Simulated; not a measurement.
# Simulated STM of Ag(100)-p(2x2)-O, top site, part 2 of 2

What would an STM show on Ag(100)-p(2x2)-O, top site at several biases?

Plane-wave DFT, PBE, built-in PAW (the session's first sound run).

So far. Step 2 (Relaxation): The work function of the upper face is 6.43 eV. Step 3 (Band densities for the images): Over the biases and setpoints the corrugation runs from 0.82 to 1.5 Å.

## Step 5: Varying the input: efield.ramp_width = 0.15

Another changed input: it repeats the earlier run that gave the images with efield.ramp_width from 0.06 to 0.15; its output block differs too.

Contents of input.yaml:

```yaml
crystal:
  lattice:
    - [5.7841334701, 0.0, 0.0]
    - [0.0, 5.7841334701, 0.0]
    - [0.0, 0.0, 25.2867862347]
  atoms:
    - { symbol: Ag, position: [0.25, 0.25, 0.3361439418] }
    - { symbol: Ag, position: [0.25, 0.75, 0.3361439418] }
    - { symbol: Ag, position: [0.75, 0.25, 0.3361439418] }
    - { symbol: Ag, position: [0.75, 0.75, 0.3361439418] }
    - { symbol: Ag, position: [0.0, 0.0, 0.4170162195] }
    - { symbol: Ag, position: [0.0, 0.5, 0.4170162195] }
    - { symbol: Ag, position: [0.5, 0.0, 0.4170162195] }
    - { symbol: Ag, position: [0.5, 0.5, 0.4170162195] }
    - { symbol: Ag, position: [0.2508837917, 0.2508837917, 0.5006493333] }
    - { symbol: Ag, position: [0.2508837917, 0.7491162083, 0.5006493333] }
    - { symbol: Ag, position: [0.7491162083, 0.2508837917, 0.5006493333] }
    - { symbol: Ag, position: [0.7491162083, 0.7491162083, 0.5006493333] }
    - { symbol: Ag, position: [0.0, 0.0, 0.5791510614] }
    - { symbol: Ag, position: [0.0, 0.5, 0.5863492508] }
    - { symbol: Ag, position: [0.5, 0.0, 0.5863492508] }
    - { symbol: Ag, position: [0.5, 0.5, 0.5819287631] }
    - { symbol: O, position: [0.0, 0.0, 0.6557323617] }
kpoints:
  mp_grid: { grid: [10, 10, 1] }
hamiltonian:
  xc: pbe
scf:
  occupations: { method: fermi_dirac, width: 0.05 }
  convergence: { dr2_threshold: 1.0e-09 }
  n_extra_bands: 33
efield:
  axis: 3
  dipole_correction: true
  ramp_position: 0.97
  ramp_width: 0.15
output:
  band_densities: [{ e_range: [-0.5, 0] }, { e_range: [0, 0.5] }]
  write_potential: true
  write_density: true
  volumetric_format: npy
```

Command:

```sh
$ dft run input.yaml --threads 8 --pin off --max-ram 12288MiB --backend cpu --events-out ev --progress --plain --runs-dir out
```

It took 2.2 min on 8 threads of Arm Neoverse N1, shared host; peak memory 7 GiB; 18 min of CPU time.

This step gave:

| Property | Result |
| --- | --- |
| dipole along the normal | -0.4116 e·Å |

Tip height over the top atom over a1 and a2. Constant current at the density 1.032e-06 e/Å^3, sample bias -0.5 V.

Ten even steps from '0' (2.36 Å) to '9' (3.90 Å):
```
99999877655567789999
99998876654566788999
99998876544456788999
99888766543456678889
88887765433345677888
77776654322234566777
77666543211123456667
66655432100012345566
55544321000001234455
55443321000001233445
55544321000001234455
66655432100012345566
77666543211123456667
77776654322234566777
88887765433345677888
99888766543456678889
99998876544456788999
99998876654566788999
99999877655567789999
99999877655567789999
```
Columns: a1 from 0 to 0.95; rows upwards: a2 from 0 to 0.95.

Tip height over the top atom over a1 and a2. Constant current at the density 1.118e-06 e/Å^3, sample bias +0.5 V.

Ten even steps from '_' (2.96 Å) to '@' (3.94 Å):
```
@@@@@@%%%%##**==--::..::--==**##%%%%@@@@
@@@@@@%%##**++==--::..::--==++**##%%@@@@
@@%%%%%%##**++--::......::--++**##%%%%%%
%%%%####**++==--::..__..::--==++**####%%
####****++==--::..______..::--==++****##
****++++==--::....______....::--==++++**
======----::....__________....::----====
------::::....______________....::::----
::::::....______________________....::::
........__________________________......
::::::....______________________....::::
------::::....______________....::::----
======----::....__________....::----====
****++++==--::....______....::--==++++**
####****++==--::..______..::--==++****##
%%%%####**++==--::..__..::--==++**####%%
@@%%%%%%##**++--::......::--++**##%%%%%%
@@@@@@%%##**++==--::..::--==++**##%%@@@@
@@@@@@%%%%##**==--::..::--==**##%%%%@@@@
@@@@@@@@%%##**==--::..::--==**##%%@@@@@@
```
Columns: a1 from 0 to 0.95; rows upwards: a2 from 0 to 0.95.

| quantity | this run | earlier run | difference |
| --- | --- | --- | --- |
| work function, upper face (eV) | 6.431 | 6.431 | 8.0e-5 |
| work function, lower face (eV) | 4.205 | 4.205 | -3.3e-4 |
| dipole along the normal (e·Å) | -0.4116 | -0.4115 | -4.7e-5 |
| decay constant at -0.5 V (Å⁻¹) | 1.508 | 1.508 | 6.1e-5 |
| corrugation at -0.5 V, setpoint from 3.5 Å (Å) | 1.544 | 1.544 | -5.2e-6 |
| decay constant at +0.5 V (Å⁻¹) | 1.363 | 1.363 | -1.5e-4 |
| corrugation at +0.5 V, setpoint from 3.5 Å (Å) | 0.9754 | 0.9754 | 5.5e-6 |

Nothing in the table moves by 0.01 in its unit (for the dipole 0.5 % and 5e-5 e·Å).

## Step 6: Results

```json
{"work function": "6.43 eV", "filled states, sample bias -0.1 V, setpoint the mean density at 3.5 Å": "corrugation 0.86 Å, highest 1.3 Å off the nearest upper atom (O)", "filled states, sample bias -0.5 V, setpoint the mean density at 3.5 Å": "corrugation 1.5 Å, highest over O", "filled states, sample bias -1 V, setpoint the mean density at 3.5 Å": "corrugation 1.2 Å, highest over O", "empty states, sample bias +0.1 V, setpoint the mean density at 3.5 Å": "corrugation 1.5 Å, highest over O", "empty states, sample bias +0.5 V, setpoint the mean density at 3.5 Å": "corrugation 0.98 Å, highest over O", "empty states, sample bias +1 V, setpoint the mean density at 3.5 Å": "corrugation 0.82 Å, highest over O"}
```

**Reading.** The bright spots lie over a site between the upper atoms or, by bias and height, over O in the filled states and over O in the empty states, with corrugations from 0.82 to 1.5 Å. Between 3 and 5 Å the density falls as exp(−2κz) with κ from 1.33 to 1.53 Å⁻¹, so the current drops by a factor of 14 to 21 per ångström. Windows of 0.1 eV or less hold few states of the mesh, so their images are sensitive to sampling. The Tersoff-Hamann model takes an s-wave tip and leaves out forces between tip and sample. The in-plane cell was held at the value typed in, not relaxed. Spin-orbit coupling is left out, which matters for the bands of elements this heavy.

[Logs are printed without paths, hosts, clocks, repeated set-up lines and the standing remarks that a program may print on its own settings, such as how far it seeks lower states.]

[Hosts, paths, dates, database ids (printed as entryN), source tags and the programs' standing remarks are cut or masked in the printed files.]
